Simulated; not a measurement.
# Effective band structure of Tl8IBr7 (I on 12 % of the Br sites, one arrangement), part 2 of 3

Aim: the bands of Tl8IBr7 (I on 12 % of the Br sites, one arrangement) unfolded onto the small cell's zone, to see what the second element does to them. Spin–orbit coupling is left out of the bands unless a step names it.

DFT, PBE, plane-wave PAW, default files, scalar-relativistic.

So far: The starting structure; Relaxation.

The structure was built from a prototype and need not be the compound's stable phase.

### Step 3. Effective bands

The supercell folds the bands of 4 small cells together. Projecting each state on the small cell's wave vectors undoes that and gives the initial-state part of what angle-resolved photoemission maps, without matrix elements.

The input, input.yaml:

```yaml
crystal:
  lattice:
    - [-2.2191594608, -6.2519869555, 0.0]
    - [8.8766378432, 0.0, 0.0]
    - [4.4383189216, 0.0, 10.010576885]
  atoms:
    - { symbol: Tl, position: [0.2257092939, 0.2495884527, 0.1312151265] }
    - { symbol: Tl, position: [0.2260160985, 0.7319710386, 0.1309130564] }
    - { symbol: Tl, position: [0.2257092939, 0.5058035792, 0.6187848735] }
    - { symbol: Tl, position: [0.2260160985, 0.987884095, 0.6190869436] }
    - { symbol: Tl, position: [0.771760911, 0.0059117241, 0.3742064372] }
    - { symbol: Tl, position: [0.771760911, 0.5051181613, 0.3757935628] }
    - { symbol: Tl, position: [0.7905137009, 0.2622388724, 0.875] }
    - { symbol: Tl, position: [0.7699375074, 0.7534932436, 0.875] }
    - { symbol: Br, position: [0.2703476245, 0.8836900709, 0.3675291182] }
    - { symbol: Br, position: [0.2703476245, 0.3762191891, 0.3824708818] }
    - { symbol: I, position: [0.2646957965, 0.1274322838, 0.875] }
    - { symbol: Br, position: [0.2673205762, 0.6300903121, 0.875] }
    - { symbol: Br, position: [0.7289248495, 0.3697972905, 0.1263842154] }
    - { symbol: Br, position: [0.7310074321, 0.8695834603, 0.1254132601] }
    - { symbol: Br, position: [0.7289248495, 0.6211815059, 0.6236157846] }
    - { symbol: Br, position: [0.7310074321, 0.1199967205, 0.6245867399] }
kpoints:
  mp_grid: { grid: [4, 4, 4] }
scf:
  occupations: { method: fermi_dirac, width: 0.02 }
  n_extra_bands: 27
hamiltonian:
  xc: pbe
  pseudopotentials: { kind: paw }
output:
  forces: true
  stress: true
  efg: { contact_densities: true }
  dos:
    projected: true
    de: 0.05
    e_range: [-30, 12]
    method: { smearing: { sigma: 0.1, scheme: gaussian } }
  eigenstates:
    kpoints:
      - [0.0, 0.0, 0.0]
      - [-0.08333333, 0.0, 0.0]
      - [-0.16666667, 0.0, 0.0]
      - [-0.25, 0.0, 0.0]
      - [-0.33333333, 0.0, 0.0]
      - [-0.41666667, 0.0, 0.0]
      # [... 18 more points ...]
      - [0.0, 0.0, -0.16666667]
      - [-0.281498, 0.125992, -0.437004]
    e_range: [-12.0, 8.0]
    unfold: { supercell_matrix: [[0, -1, 0], [2, 2, 0], [1, 1, 2]] }
  write_density: true
  write_potential: true
  elf: true
  volumetric_format: npy
```

Started as:

```
$ dft run input.yaml --threads 4 --pin off --max-ram 12288MiB --backend cpu --events-out ev --progress --plain --runs-dir out
```

Numbers of over 12 decimals in the logs are rounded to 6 here.

The program printed:

```text
[...]
I, Tl: output.efg is read without spin–orbit coupling, which moves field gradients at and beside such atoms by some per cent and up to a factor of two; PAW files take it under magnetization.noncollinear and magnetization.spin_orbit
[...]
Crystal: 16 atoms, lattice volume = 555.553 Å³
Basis set: ecut = 420 eV, 10839 PW (Γ), exchange–correlation on 90×120×150 points (8 copies of the dense FFT grid, shifted against one another)
Bands: 112, of which v1, the nominal top of the filled ones, is band 85 counted from 1 (84 counted from 0)
Symmetry: 2 space group operations
[...]
k-points: 24 of 64 (time reversal used)
[...]
SCF iter   1: F=—  HF=-118561.616274 eV  |F-HF|=—  |Δ(HF+E_count)|=         —  Δρ=7.40e-4  dr2=8.93e-3  ethr=1.77e-3  ⟨swp⟩=7.5  Hψ=11199  notcnv=0  defer=139
[...]
SCF iter   7: F=-118561.602780 eV  HF=-118561.602780 eV  |F-HF|=1.47e-8  |Δ(HF+E_count)|=   1.09e-7  Δρ=1.09e-6  dr2=1.05e-8  ethr=5.88e-11  ⟨swp⟩=19.5  Hψ=24409  notcnv=0
SCF 1 converged in 7 iterations: F = -118561.602780 eV  dr2 = 1.05e-8
[...]
NSCF: frozen V_eff on 26 k-points
SCF converged after 7 iterations
Free energy (F): -118561.602780 eV
[...]
Internal energy: -118561.602780 eV  (E = F + TS)
E sigma→0 (E₀):  -118561.602780 eV
Fermi energy:    5.563618 eV
[...]
--- Forces (eV/Å), atoms counted from 1 ---
  atom   1  Tl    -0.00311655    -0.01372724     0.00840924
  atom   2  Tl     0.00136911    -0.01165548    -0.00011562
  atom   3  Tl    -0.00311655    -0.01372724    -0.00840924
  atom   4  Tl     0.00136911    -0.01165548     0.00011562
  atom   5  Tl    -0.00006843     0.00470069    -0.00439248
  atom   6  Tl    -0.00006843     0.00470069     0.00439248
  atom   7  Tl    -0.00405960    -0.01095510     0.00000000
  atom   8  Tl     0.01276768     0.00172467     0.00000000
  atom   9  Br     0.00028973    -0.00441842    -0.00743493
  atom  10  Br     0.00028973    -0.00441842     0.00743493
  atom  11  I      0.00381166     0.01788336     0.00000000
  atom  12  Br    -0.00774223     0.02019700     0.00000000
  atom  13  Br     0.00097483    -0.00221661     0.00606372
  atom  14  Br    -0.00183583     0.01289396     0.00511330
  atom  15  Br     0.00097483    -0.00221661    -0.00606372
  atom  16  Br    -0.00183583     0.01289396    -0.00511330
  max |Σ_I F_I| component: 3.73e-6 eV/Å
--- Stress (GPa, compression-positive) ---
        0.965193       0.007935       0.000000
        0.007935       1.052903       0.000000
        0.000000       0.000000       1.008676
  P = ⅓ Tr σ = 1.0089 GPa (10.089 kbar)
--- PAW observables at the nuclei: V_zz in 10²¹ V/m², potentials from the cell's mean, atoms counted from 1 ---
  atom   1  Tl V_zz =    +3.178781   η = 0.4674   by run symmetry: allowed
            electrostatic potential = -17129.274923 V   contact ρ = 15284025.248271 e/Å³
  atom   2  Tl V_zz =    +3.126026   η = 0.6807   by run symmetry: allowed
            electrostatic potential = -17129.311801 V   contact ρ = 15284028.257377 e/Å³
  atom   3  Tl V_zz =    +3.178781   η = 0.4674   by run symmetry: allowed
            electrostatic potential = -17129.274923 V   contact ρ = 15284025.248271 e/Å³
  atom   4  Tl V_zz =    +3.126026   η = 0.6807   by run symmetry: allowed
            electrostatic potential = -17129.311801 V   contact ρ = 15284028.257377 e/Å³
  atom   5  Tl V_zz =    +3.155212   η = 0.4439   by run symmetry: allowed
            electrostatic potential = -17129.274023 V   contact ρ = 15284028.433436 e/Å³
  atom   6  Tl V_zz =    +3.155212   η = 0.4439   by run symmetry: allowed
            electrostatic potential = -17129.274023 V   contact ρ = 15284028.433436 e/Å³
  atom   7  Tl V_zz =    -6.634028   η = 0.3498   by run symmetry: allowed
            electrostatic potential = -17129.272484 V   contact ρ = 15284027.376339 e/Å³
  atom   8  Tl V_zz =    +3.317569   η = 0.8737   by run symmetry: allowed
            electrostatic potential = -17129.315621 V   contact ρ = 15284033.601412 e/Å³
  atom   9  Br V_zz =    +0.985938   η = 0.1877   by run symmetry: allowed
            electrostatic potential = -4908.609725 V   contact ρ = 293243.960861 e/Å³
  atom  10  Br V_zz =    +0.985938   η = 0.1877   by run symmetry: allowed
            electrostatic potential = -4908.609725 V   contact ρ = 293243.960861 e/Å³
  atom  11  I  V_zz =    +1.519285   η = 0.2570   by run symmetry: allowed
            electrostatic potential = -8888.110252 V   contact ρ = 1603931.678278 e/Å³
  atom  12  Br V_zz =    +1.973754   η = 0.8555   by run symmetry: allowed
            electrostatic potential = -4908.663896 V   contact ρ = 293243.811851 e/Å³
  atom  13  Br V_zz =    -1.598471   η = 0.4654   by run symmetry: allowed
            electrostatic potential = -4908.655950 V   contact ρ = 293243.733974 e/Å³
  atom  14  Br V_zz =    -1.394086   η = 0.9808   by run symmetry: allowed
            electrostatic potential = -4908.706403 V   contact ρ = 293243.581786 e/Å³
  atom  15  Br V_zz =    -1.598471   η = 0.4654   by run symmetry: allowed
            electrostatic potential = -4908.655950 V   contact ρ = 293243.733974 e/Å³
  atom  16  Br V_zz =    -1.394086   η = 0.9808   by run symmetry: allowed
            electrostatic potential = -4908.706403 V   contact ρ = 293243.581786 e/Å³
--- Band table (eV; the first three rows and the last of 24) ---
  k-point 0: bands = [... 81 lower, 3.7282, 3.8774, 4.2621, 4.4236, 7.6516, 7.7033, 7.9775, 8.0667, ... 23 higher]
  k-point 1: bands = [... 81 lower, 3.6484, 4.0369, 4.0889, 4.2161, 7.4407, 7.7148, 7.7327, 8.0175, ... 23 higher]
  k-point 2: bands = [... 81 lower, 3.6582, 3.8460, 3.8733, 4.2424, 7.1399, 7.4518, 7.6641, 8.0522, ... 23 higher]
  k-point 23: bands = [... 81 lower, 3.8031, 4.0449, 4.1074, 4.2264, 7.5525, 7.6380, 7.6569, 7.7686, ... 23 higher]
```

Wall time 67 s (4 threads of Intel Xeon Platinum 8488C (Sapphire Rapids), shared host); peak memory 2.7 GiB.

This step gave:

```
pressure                                       : 1.009 GPa
gap on the k-mesh                              : 2.141 eV
zero of energy                                 : valence-band maximum
share of occupied states in no projected shell : 0.0013 of the occupied states in the window
```

A(k,E), total over k along the path and E. Zero: valence-band maximum.

Values in eV⁻¹, 12 rows by 16 columns, each cell a mean:
```
2.3 2.0 1.9 1.2 0.8 0.5 1.0 2.2 2.3 1.2 1.1 1.3 1.7 1.8 1.8 1.2
1.1 1.4 1.3 1.7 1.0 1.2 1.5 1.3 1.4 1.9 1.6 2.1 1.7 1.1 0.9 1.4
0.1 0.4 0.7 1.0 1.9 1.5 1.0 0.3 0.2 0.8 1.2 0.4 0.3 0.7 1.2 0.7
0.1 0.1 0.1 0.1 0.3 0.6 0.2 0.1 0.1 0.1 0.2 0.1 0.1 0.1 0.2 0.7
0.3 0.4 0.5 0.8 1.0 1.0 0.5 0.3 0.3 0.8 1.1 0.4 0.2 0.2 0.7 1.3
2.4 2.7 2.8 2.7 2.5 2.4 2.5 2.4 2.6 2.3 1.9 2.4 1.8 2.2 2.3 2.4
1.4 1.0 0.7 0.5 0.5 0.6 1.0 1.4 1.2 0.8 0.9 1.2 2.0 1.6 1.0 0.2
1.2 1.0 0.8 0.8 0.7 0.7 0.9 1.1 1.2 0.9 0.8 1.1 1.3 1.3 0.8 0.3
0.2 0.4 0.5 0.6 0.6 0.6 0.4 0.2 0.2 0.5 0.6 0.3 0.2 0.2 0.6 1.1
0.1 0.1 0.1 0.1 0.1 0.1 0.1 0.1 0.1 0.1 0.1 0.1 0.1 0.1 0.1 0.1
0.5 0.5 0.5 0.5 0.5 0.5 0.5 0.5 0.5 0.5 0.5 0.5 0.5 0.5 0.5 0.5
5.7 5.7 5.7 5.7 5.7 5.7 5.7 5.7 5.7 5.7 5.7 5.7 5.7 5.7 5.7 5.7
```
Columns: k along the path (Å⁻¹) from 0 to 3.96 (not evenly spaced); rows upwards: E (eV) from -10.6 to 6.64.

Peaks of A(k,E) at the labelled points: for each region the eleven nearest the zero at most, each over 6 % of that point's highest, and the highest may be left out; weight and spread sum the levels within three half widths or 0.3 eV, so near peaks share levels. Peaks of the spectral function, the first 40 of 70 rows:

```
  point  weight on  E (eV)  A (1/eV)  weight near the peak  rms spread of levels (eV)
      Γ      total   -4.43     1.725                 1.006                      0.107
      Γ      total   -3.67     1.853                 0.991                       0.04
      Γ      total   -2.83     2.044                 1.951                       0.24
      Γ      total   -2.37     2.113                 2.018                      0.256
      Γ      total   -1.45     4.574                 3.934                      0.232
      Γ      total    4.65      1.79                 0.943                      0.059
      Γ      total    5.31     2.385                 2.951                      0.256
      Γ      total    5.63     2.796                 3.027                      0.263
      Γ      total    5.87     2.779                 3.057                      0.297
      Γ      total    6.33     2.441                 3.011                      0.362
      Y      total   -9.93     14.84                    10                      0.056
      Y      total   -5.05     1.564                 1.002                      0.067
      Y      total   -4.03     1.702                 0.985                      0.013
      Y      total   -1.87     4.413                 2.973                      0.096
      Y      total   -0.83     3.023                 2.985                      0.231
      Y      total    3.11     1.647                     1                      0.091
      Y      total    4.71     2.885                 1.973                       0.11
      Y      total    6.33     3.975                 3.918                      0.242
    C_0      total   -9.93     14.76                    10                      0.058
    C_0      total   -5.37     1.663                     1                       0.06
    C_0      total   -4.21     1.673                 1.002                      0.055
    C_0      total   -1.89     2.239                  2.75                      0.253
    C_0      total   -1.33     3.962                 3.958                      0.299
    C_0      total   -0.39     2.874                 2.233                      0.192
    C_0      total    2.49     2.002                 1.929                      0.244
    C_0      total    3.05     2.899                 2.949                      0.287
    C_0      total    3.81     1.932                 1.351                      0.257
    C_0      total    4.89     1.588                 1.042                      0.116
    C_0      total    6.25     1.502                 1.017                      0.159
SIGMA_0      total   -9.93     14.76                    10                      0.058
SIGMA_0      total   -5.37     1.663                     1                       0.06
SIGMA_0      total   -4.21     1.673                 1.002                      0.055
SIGMA_0      total   -1.89     2.239                  2.75                      0.253
SIGMA_0      total   -1.33     3.962                 3.958                      0.299
SIGMA_0      total   -0.39     2.874                 2.233                      0.192
SIGMA_0      total    2.49     2.002                 1.929                      0.244
SIGMA_0      total    3.05     2.899                 2.949                      0.287
SIGMA_0      total    3.81     1.932                 1.351                      0.257
SIGMA_0      total    4.89     1.588                 1.042                      0.116
SIGMA_0      total    6.25     1.502                 1.017                      0.159
```

Edge weights, by row:

```
state (among the solved points)  E (eV)      k1      k2    k3  weight
                    valence top  -0.032     0.5     0.5   0.5   0.939
                    valence top  -0.032       0     0.5  0.75   0.023
                    valence top  -0.032       0     0.5  0.25   0.023
                    valence top  -0.032     0.5     0.5     0   0.014
              conduction bottom   2.183  0.2111  0.2111     0    0.98
```

The DOS has structure finer than the step of the table below, so its rows give means over 1 eV, whole bins alone (the curve runs from -15.5 to 7.05 eV). Peaks (eV: height): total -13.6: 47.8, -10.0: 321; Tl 5d -10.0: 320; Br 4p -4.2: 3.34, -1.3: 25.6; Tl 6s -5.0: 9.87, -4.2: 10.5, -0.8: 4.08; Tl 6p 3.2: 11.7, 5.1: 13.0, 5.6: 10.9, 6.0: 13.4.

The DOS by E, zero at the valence-band maximum; means over each step; 7 of 8 lines; values in states/eV/cell:

```
E (eV)    total    Tl 5d    Br 4p    Tl 6s   Tl 6p     I 5p     I 5s
   -14     7.74   0.0683  0.00227   0.0811   0.759   7.0e-4   9.9e-4
   -13     6.26   0.0696  0.00151   0.0315   0.544   3.4e-4   4.7e-4
   -12    0.472   0.0286   2.9e-4  0.00558  0.0369   5.9e-5    0.399
   -11     1.53   0.0914   9.5e-4   0.0175   0.122   1.9e-4     1.29
   -10     80.0     79.5    0.173   0.0222  0.0600   0.0270    0.109
    -9  0.00162  0.00157        0        0       0        0   3.7e-5
    -8        0        0        0        0       0        0        0
    -7        0        0        0        0       0        0        0
    -6   0.0236        0  0.00516   0.0163  9.7e-4   9.6e-4   1.0e-5
    -5     9.61   0.0291     1.85     6.71   0.553    0.285   0.0276
    -4     6.37   0.0122     1.27     4.36   0.451    0.161   0.0165
    -3     2.05  0.00550     1.28   0.0438   0.553    0.153   8.5e-4
    -2     19.0   0.0793     14.1    0.473    2.99     1.16   0.0107
    -1     22.4   0.0960     16.3     2.37    1.11     2.41  0.00551
     0     4.55  0.00956     2.30     1.04   0.201    0.956  0.00171
     1        0        0        0        0       0        0        0
     2    0.466   3.8e-4   0.0172  0.00724   0.368  0.00271  0.00469
     3     8.29  0.00926    0.574    0.240    6.54   0.0833   0.0511
     4     11.6   0.0128     1.33    0.258    8.95    0.209   0.0474
     5     12.8  0.00743     1.29    0.122    10.3    0.235   0.0134
     6     13.8  0.00623     1.03    0.117    10.5    0.237   0.0103
```

This run's widths, added to any smearing of the DOS itself: Gaussian 0.45 eV, Lorentzian 0.05 eV plus 0.03 an eV of depth. Intensity against binding energy, zero at the valence-band maximum; values in % of the maximum within 13 eV:

```
binding energy (eV)  21.2 eV  40.8 eV  150 eV  1486.7 eV  5414.7 eV
                 -1    0.526   0.0555   0.106     0.0929     0.0866
                  0     10.3    0.296    1.18       1.04      0.976
                  1     81.1     1.97    8.55       7.03       5.38
                  2     71.5     1.81    7.29       5.89       4.23
                  3     6.41    0.267   0.782      0.663      0.573
                  4     9.04    0.360    2.03       1.76       2.59
                  5     11.9    0.504    2.83       2.45       3.66
                  6    0.672    0.351   0.485      0.455      0.509
                  7    0.210    0.610   0.670      0.648      0.665
                  8    0.119     1.42    1.48       1.46       1.47
                  9        -     6.96    7.04       7.00       7.02
                 10        -     95.1    95.1       95.1       95.1
                 11        -     5.03    5.80       5.42       5.66
                 12        -     1.29    2.14       1.69       1.91
                 13        -    0.768    5.86       3.02       4.00
                 14        -    0.548    6.21       3.05       4.14
                 15        -    0.223   0.771      0.466      0.573
```

Maxima picked by a test of local sharpness, so broad peaks and shoulders can be missing; peaks within 0.45 eV of a curve's cut are left out. Valence peaks, by row:

```
photon energy (eV)  binding energy (eV)  height (% of the maximum within 13 eV)  main shell  its share (%)
              21.2                4.878                                   12.27       Br 4p          76.07
              21.2                4.228                                   11.27       Br 4p           77.3
              21.2                1.328                                     100       Br 4p          92.83
              40.8                9.928                                     100       Tl 5d          99.96
               150                13.53                                   15.66       Br 4s          95.92
               150                9.928                                     100       Tl 5d          99.48
               150                1.328                                   10.31       Br 4p           90.5
              1487                13.53                                   7.477       Br 4s          90.98
              1487                9.928                                     100       Tl 5d          99.71
              1487                1.278                                   8.265       Br 4p           85.1
              5415                13.53                                    10.3       Br 4s          92.23
              5415                9.928                                     100       Tl 5d          99.63
              5415                1.228                                   5.792       Br 4p          69.44
```

(Continued in part 3 of 3.)

[Logs are printed without paths, hosts, clocks, repeated set-up lines and the standing remarks that a program may print on its own settings, such as how far it seeks lower states.]

[Hosts, paths, dates, database ids (printed as entryN), source tags and the programs' standing remarks are cut or masked in the printed files.]

[Maps of the electrostatic potential energy from the program leave out the sawtooth potential of an applied field or a dipole correction, so their vacuum need not be flat; work functions include it.]
